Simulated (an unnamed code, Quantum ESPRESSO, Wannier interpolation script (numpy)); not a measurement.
# 1 ML V on Pt(001), 1 substrate layers: anomalous Hall and Nernst conductivities from Wannier functions, part 2 of 3

Wanted: a Wannier model of 1 ML V on Pt(001), 1 substrate layers with spin–orbit coupling, checked against the run, and its Hall response.

unnamed code; PBE, plane waves, spinors with spin–orbit coupling; Wannier interpolation.

So far. Step 2 (SCF on spinors): The run ends ferromagnetic; some typed moments changed sign, turned or fell under 0.15 μB.

## 4. Interpolation on dense meshes

Level of this step: Wannier interpolation of PBE plane-wave DFT on spinors with spin-orbit coupling, norm-conserving fully relativistic potentials; rigid bands, intrinsic parts; majority spin along the axis (Wannier interpolation script (numpy)).

The Berry curvature peaks sharply where spin–orbit coupling splits states near the Fermi energy, so the sum is repeated on finer meshes, and a temperature smooths the occupation step.

A script picks the subspace from the projections, lowers the spread by a short descent, and takes spin and orbital operators from the orthonormalised projections. Pairs of states closer than 0.02 eV are damped in the spin and orbital sums (the key broadening serves the optics alone). Meshes are rounded to multiples of the Wannier mesh, and the results are averaged over the point group, which imposes its zeros and equalities. The tops of the windows are set anew from the energies on the Wannier mesh. The cell holds 15.9 Å along the normal, vacuum included. Logs give S/cm of that cell; tables and results give the sheet's conductance, and components with a current or field along the normal have no meaning. The axis is that of the majority spin, which the programs print as a positive magnetization.

Contents of berry.in:

```
seed = w
model = projections
fermi_energy = 1.32817
temperature = 100
threads = 2
electrons = 15
moments = -0.000 -0.000 -0.019  0.000 -0.000 1.107
meshes = 60 60 1  125 125 1  190 190 1
reduce_mesh = true
outer_window = -6.08 39.29
frozen_window = -6.08 4.33
subspace_iterations = 15
spread_steps = 150
start = atomic
broadening = 0.2
plane = -0.5 -0.5 -0.0  1 0 0  0 1 0
plane_points = 61
node_window = 0.2
node_mesh = 14
tight_binding_limit = true
bands_file = bands.tsv
path = 0 0 0  0 0.5 0  0.5 0.5 0  0 0 0
check_window = 1.5
```

Launch:

```bash
python berry.py berry.in
```

Log:

```text
Wannier interpolation of Berry-phase quantities

 bands 173, functions 36, k-points 25 (5 5 1), neighbours 6
 states in the outer window: 136 to 156; frozen: 22 to 26
 subspace: Omega_I = 30.2891 A^2 after 15 iterations; least singular value of the projections 8.08e-02; spread descent 55 steps; share on the trial orbitals 0.9592
 total spread 41.8619 A^2
   n      centre (A)                     spread (A^2)
   1    0.0000    0.0000    7.6428     1.2654
   2    0.0000    0.0000    7.6502     1.2697
   3    0.0000    0.0000    5.8290     1.2679
   4    0.0000    0.0000    5.8299     1.3003
   5    0.0000    0.0000    6.5721     1.5272
   6    0.0000    0.0000    6.5740     1.5280
[...]
sums are averaged over 8 operations of the point group (4 with time reversal)
 Fermi level of the model for 15 electrons at 100 K: 1.3668 eV (+39 meV from the typed one)

 bands on the path within 1.5 eV of the Fermi level: miss against the run's own, r.m.s. 12.3 meV, largest 51 meV (926 levels)
 model ready after 9 s

 anomalous Hall conductivity at the Fermi level (S/cm)
   mesh            T = 0: yz          zx          xy    |  T: yz          zx          xy       seconds   points summed
   60   60    1          0.0         0.0       327.6  |         0.0         0.0       203.6       5.1      3600
  125  125    1          0.0         0.0       271.5  |         0.0         0.0       214.4       3.4      2275
  190  190    1          0.0         0.0       267.8  |         0.0         0.0       191.2       7.5      5250
 mesh 60 60 1: spin Hall z:xy x:yz y:zx    -164.8      22.5     102.4; orbital     833.7    -226.5     449.8; Nernst   0.000   0.000  -1.609
 mesh 125 125 1: spin Hall z:xy x:yz y:zx    -158.4      22.1      99.1; orbital     828.9    -226.5     416.3; Nernst   0.000   0.000  -1.933
 mesh 190 190 1: spin Hall z:xy x:yz y:zx    -157.8      22.1      99.7; orbital     831.2    -226.3     418.4; Nernst   0.000   0.000  -2.227
 without the off-diagonal position elements, mesh 125 125 1, at T:         0.0         0.0       211.7
 largest part removed by the averaging on the shifted mesh 60 60 1 (noise of model and mesh): ahc 3, shc 54, ohc 256

 at the Fermi level, T = 100 K: states below 15.000, density of states 4.294 /eV a cell
 anomalous Nernst conductivity yz zx xy (A/(m K)):     0.000     0.000    -2.227
 plasma energies xx yy zz (eV):    2.616    2.616    0.000
 spin moment of the model (muB):    0.000    0.000    1.371
 orbital moment about the atoms (muB):   0.0000   0.0000  -0.0774
 spin Hall conductivity ((hbar/e) S/cm); rows current, columns field
   x         0.0        0.0        0.0
             0.0        0.0       22.1
             0.0      -99.7        0.0
   y         0.0        0.0      -22.1
             0.0        0.0        0.0
            99.7        0.0        0.0
   z         0.0     -157.8        0.0
           157.8        0.0        0.0
             0.0        0.0        0.0
 orbital (atom-centred) Hall conductivity ((hbar/e) S/cm); rows current, columns field
   x         0.0        0.0        0.0
             0.0        0.0     -226.3
             0.0     -418.4        0.0
   y         0.0        0.0      226.3
             0.0        0.0        0.0
           418.4        0.0        0.0
   z         0.0      831.2        0.0
          -831.2        0.0        0.0
             0.0        0.0        0.0
 Berry curvature dipole D_ab:   0.0000   0.0021   0.0000  -0.0021   0.0000   0.0000   0.0000   0.0000   0.0000

[...]
curvature map on 61 x 61 points: largest |Omega| x y z (A^2)       47.7       47.7      390.7

 touching points of neighbouring bands within 0.2 eV: 0 found (1 s; the search isn't exhaustive)
    k (fractional)              lower band  E-EF (eV)  Chern number

 done after 32 s
```

Elapsed: 32 s, on 2 threads of Arm Neoverse V1, shared host; peak memory 0.38 GiB.

Counting electrons on the dense mesh moves the Fermi energy by +39 meV from the typed one; the mesh and smearing of the self-consistent run and the miss of the model all enter. All sums of the script use the moved value.

The model follows the run's bands within 1.5 eV of the Fermi energy to 12 meV r.m.s. and 51 meV at worst, inside the 50 and 400 meV that were set as limits.

Wannier model against the run's bands. The electronic bands at the labelled points (eV, zero at the Fermi level of the self-consistent run; # counts the bands kept):

```csv
point,#12,#13,#14,#15,#16,#17,#18,#19
Γ,-1.37,-1.21,-0.66,-0.65,-0.33,-0.30,0.53,0.94
0.53 of the way,-1.24,-1.14,-1.08,-0.48,-0.21,-0.02,0.60,0.66
X,-0.94,-0.86,-0.69,-0.07,0.04,0.81,1.04,1.50
0.47 of the way,-0.50,-0.04,0.08,0.19,0.44,0.75,0.79,0.85
M,0.19,0.51,0.56,0.70,0.88,1.05,1.92,2.17
0.47 of the way,-1.77,-0.91,-0.45,-0.24,0.02,0.40,0.73,0.83
Γ,-1.37,-1.21,-0.66,-0.65,-0.33,-0.30,0.53,0.94
```

The same for DFT:

```csv
point,#12,#13,#14,#15,#16,#17,#18,#19
Γ,-1.37,-1.21,-0.66,-0.65,-0.33,-0.30,0.53,0.94
X,-0.97,-0.86,-0.70,-0.10,0.04,0.81,1.04,1.49
M,0.18,0.51,0.53,0.69,0.89,1.06,1.93,2.18
Γ,-1.37,-1.21,-0.66,-0.65,-0.33,-0.30,0.53,0.94
```

On the meshes from coarse to fine the Hall conductance at 100 K reads 0.835, 0.879 and 0.785 e²/h. The last step changes it by about 12 %, so the sum is not converged.

On the meshes from coarse to fine the spin Hall component z:xy at 100 K reads -0.676, -0.650 and -0.647 (hbar/e) e²/h. The last step changes it by under 1 %, so at the Fermi energy the sum has settled for this model.

T = 100 K, mesh [190, 190, 1]. Table of anomalous Hall conductivity, xy by shift of the Fermi energy, zero at the neutral filling:

shift of the Fermi energy (eV), anomalous Hall conductivity, xy (e²/h) and a bar from the least value:
```
    -1.50      -0.32 ################
    -1.35       2.66 ###########################
    -1.20      -0.41 ################
    -1.05      -0.64 ###############
    -0.95       0.32 ###################
    -0.80       3.42 ##############################
    -0.65      -0.88 ##############
    -0.50      -0.83 ###############
    -0.35       0.22 ##################
    -0.20       0.10 ##################
    -0.05      -0.37 ################
     0.00       0.78 ####################
     0.05       0.42 ###################
     0.20       0.11 ##################
     0.35      -0.71 ###############
     0.50      -1.16 #############
     0.65       0.01 ##################
     0.80      -3.77 ####
     0.95      -4.87 
     1.05      -3.04 #######
     1.20      -1.71 ###########
     1.35      -0.72 ###############
     1.50      -1.94 ###########
```

T = 100 K, mesh [190, 190, 1]. Table of spin Hall conductivity, z:xy by shift of the Fermi energy, zero at the neutral filling:

shift of the Fermi energy (eV), spin Hall conductivity, z:xy ((hbar/e) e²/h) and a bar from the least value:
```
    -1.50      -0.39 ###########
    -1.35      -1.65 
    -1.20      -0.25 ############
    -1.05       0.28 #################
    -0.95      -0.02 ##############
    -0.80      -0.24 ############
    -0.65      -0.26 ############
    -0.50      -0.34 ###########
    -0.35       0.17 ################
    -0.20       0.15 ################
    -0.05      -0.64 #########
     0.00      -0.65 #########
     0.05      -0.68 #########
     0.20       0.67 ####################
     0.35       0.49 ###################
     0.50       0.30 #################
     0.65       0.74 #####################
     0.80      -0.31 ############
     0.95       1.77 ##############################
     1.05       1.56 ############################
     1.20       0.79 #####################
     1.35       0.33 #################
     1.50      -0.34 ###########
```

Sign(Ω) log10(1 + |Ω|/Å²), Ω along z of the filled states over k along [1.0, 0.0, 0.0] and k along [0.0, 1.0, 0.0].

Values, 12 rows by 16 columns, each cell a mean:
```
 0.41  0.66 -0.32 -1.25 -0.98 -0.47 -0.33  0.26  0.58  0.02 -0.19 -1.05 -1.31 -0.41  0.64  0.41
 0.29  0.76  0.07 -0.21 -0.04 -0.16 -0.06  0.00  0.03  0.00 -0.14  0.07 -0.21  0.06  0.76  0.29
-1.08 -0.39 -0.53 -0.48 -0.08 -0.03  0.00 -0.28 -0.28  0.01 -0.02 -0.08 -0.48 -0.53 -0.38 -1.08
-1.09 -0.04 -0.17 -0.04  0.05 -0.01 -0.06 -0.17 -0.15 -0.01  0.04  0.07 -0.02 -0.14 -0.02 -1.10
-0.50 -0.05 -0.09  0.02 -0.02 -0.10 -0.12 -0.14 -0.10 -0.03  0.00  0.06  0.07 -0.06 -0.03 -0.50
 0.08 -0.01 -0.10 -0.21 -0.14 -0.19 -0.02  0.18  0.17 -0.13 -0.33 -0.20 -0.19 -0.08  0.01  0.09
 0.50  0.15 -0.10 -0.20 -0.11 -0.15  0.02  0.14  0.13 -0.10 -0.30 -0.18 -0.18 -0.08  0.16  0.50
-0.34  0.20 -0.13  0.04  0.02  0.00 -0.07 -0.32 -0.29  0.02  0.10  0.09  0.09 -0.10  0.21 -0.34
-1.16  0.24 -0.22 -0.02  0.07  0.06  0.00 -0.28 -0.26  0.04  0.10  0.08 -0.01 -0.19  0.26 -1.15
-1.16 -0.41 -0.54 -0.48 -0.07  0.00  0.05 -0.27 -0.26  0.06  0.02 -0.07 -0.49 -0.54 -0.39 -1.16
 0.21  0.74  0.08 -0.21  0.00 -0.14 -0.05  0.01  0.05  0.02 -0.12  0.09 -0.21  0.08  0.75  0.21
 0.41  0.66 -0.32 -1.25 -0.98 -0.47 -0.33  0.27  0.60  0.01 -0.18 -1.04 -1.31 -0.40  0.63  0.41
```
Columns: k along [1.0, 0.0, 0.0] from -0.5 to 0.5; rows upwards: k along [0.0, 1.0, 0.0] from -0.5 to 0.5.

## 5. A second gauge

The Hall conductivity doesn't hang on the choice of functions if both span the same states, so a second set is a check.

Contents of berry.in:

```
seed = w
model = tb_file
fermi_energy = 1.32817
temperature = 100
threads = 2
electrons = 15
moments = -0.000 -0.000 -0.019  0.000 -0.000 1.107
meshes = 60 60 1  125 125 1
all_quantities = false
reduce_mesh = true
bands_file = bands.tsv
path = 0 0 0  0 0.5 0  0.5 0.5 0  0 0 0
check_window = 1.5
```

Launch:

```bash
python berry.py berry.in
```

Log:

```text
Wannier interpolation of Berry-phase quantities

 model read from w_tb: 36 functions, 47 lattice vectors, mesh 5 5 1
 total spread 34.4900 A^2
   n      centre (A)                     spread (A^2)
   1    0.4291    0.2839    7.5027     1.1671
   2   -0.0155    0.3821    7.4412     1.1261
   3    0.2820    0.3513    6.2154     1.3045
   4    0.2747   -0.3665    6.2218     1.3043
   5   -0.4419    0.3922    6.4490     1.2501
   6   -0.4410   -0.4024    6.4629     1.2451
[...]
sums are averaged over 8 operations of the point group (4 with time reversal)
 Fermi level of the model for 15 electrons at 100 K: 1.3657 eV (+38 meV from the typed one)

 bands on the path within 1.5 eV of the Fermi level: miss against the run's own, r.m.s. 9.2 meV, largest 39 meV (926 levels)
 model ready after 1 s

 anomalous Hall conductivity at the Fermi level (S/cm)
   mesh            T = 0: yz          zx          xy    |  T: yz          zx          xy       seconds   points summed
   60   60    1          0.0         0.0       200.7  |         0.0         0.0       159.0       2.0      3600
  125  125    1          0.0         0.0       195.4  |         0.0         0.0       171.4       1.3      2275
 largest part removed by the averaging on the shifted mesh 60 60 1 (noise of model and mesh): ahc 1

 at the Fermi level, T = 100 K: states below 14.999, density of states 3.975 /eV a cell
 anomalous Nernst conductivity yz zx xy (A/(m K)):     0.000     0.000    -1.962

[...]
done after 4 s
```

The job ended after 4.5 s (2 threads; peak memory 0.12 GiB; 8.1 s of CPU time).

Numbers from this step:

```
miss along the path near the Fermi energy, r.m.s. : 0.009241 eV
total spread                                      : 34.49 Å²
```

On the same mesh the Hall value goes from 0.879 to 0.703 e²/h, a change of 20 %, on a mesh that isn't converged, so noise and choice aren't told apart. The Nernst value goes from -3.1 to -3.1 nA/K.

(Part 2 of 3 ends here.)

[Logs and program files are shortened in this print: banners, set-up blocks, solver, clock and traceback lines can be left out without a mark of their own.]

[Logs are printed without paths, hosts, clocks, repeated set-up lines and the standing remarks that a program may print on its own settings, such as how far it seeks lower states.]

[Hosts, paths, dates, database ids (printed as entryN), source tags and the programs' standing remarks are cut or masked in the printed files.]

[Where a cell is said to come from a database of computed structures, the database is the Materials Project.]

[Lattice constants of own cells that a recipe calls measured were typed without a cited source.]

[This study's Quantum ESPRESSO runs used version 7.5.]
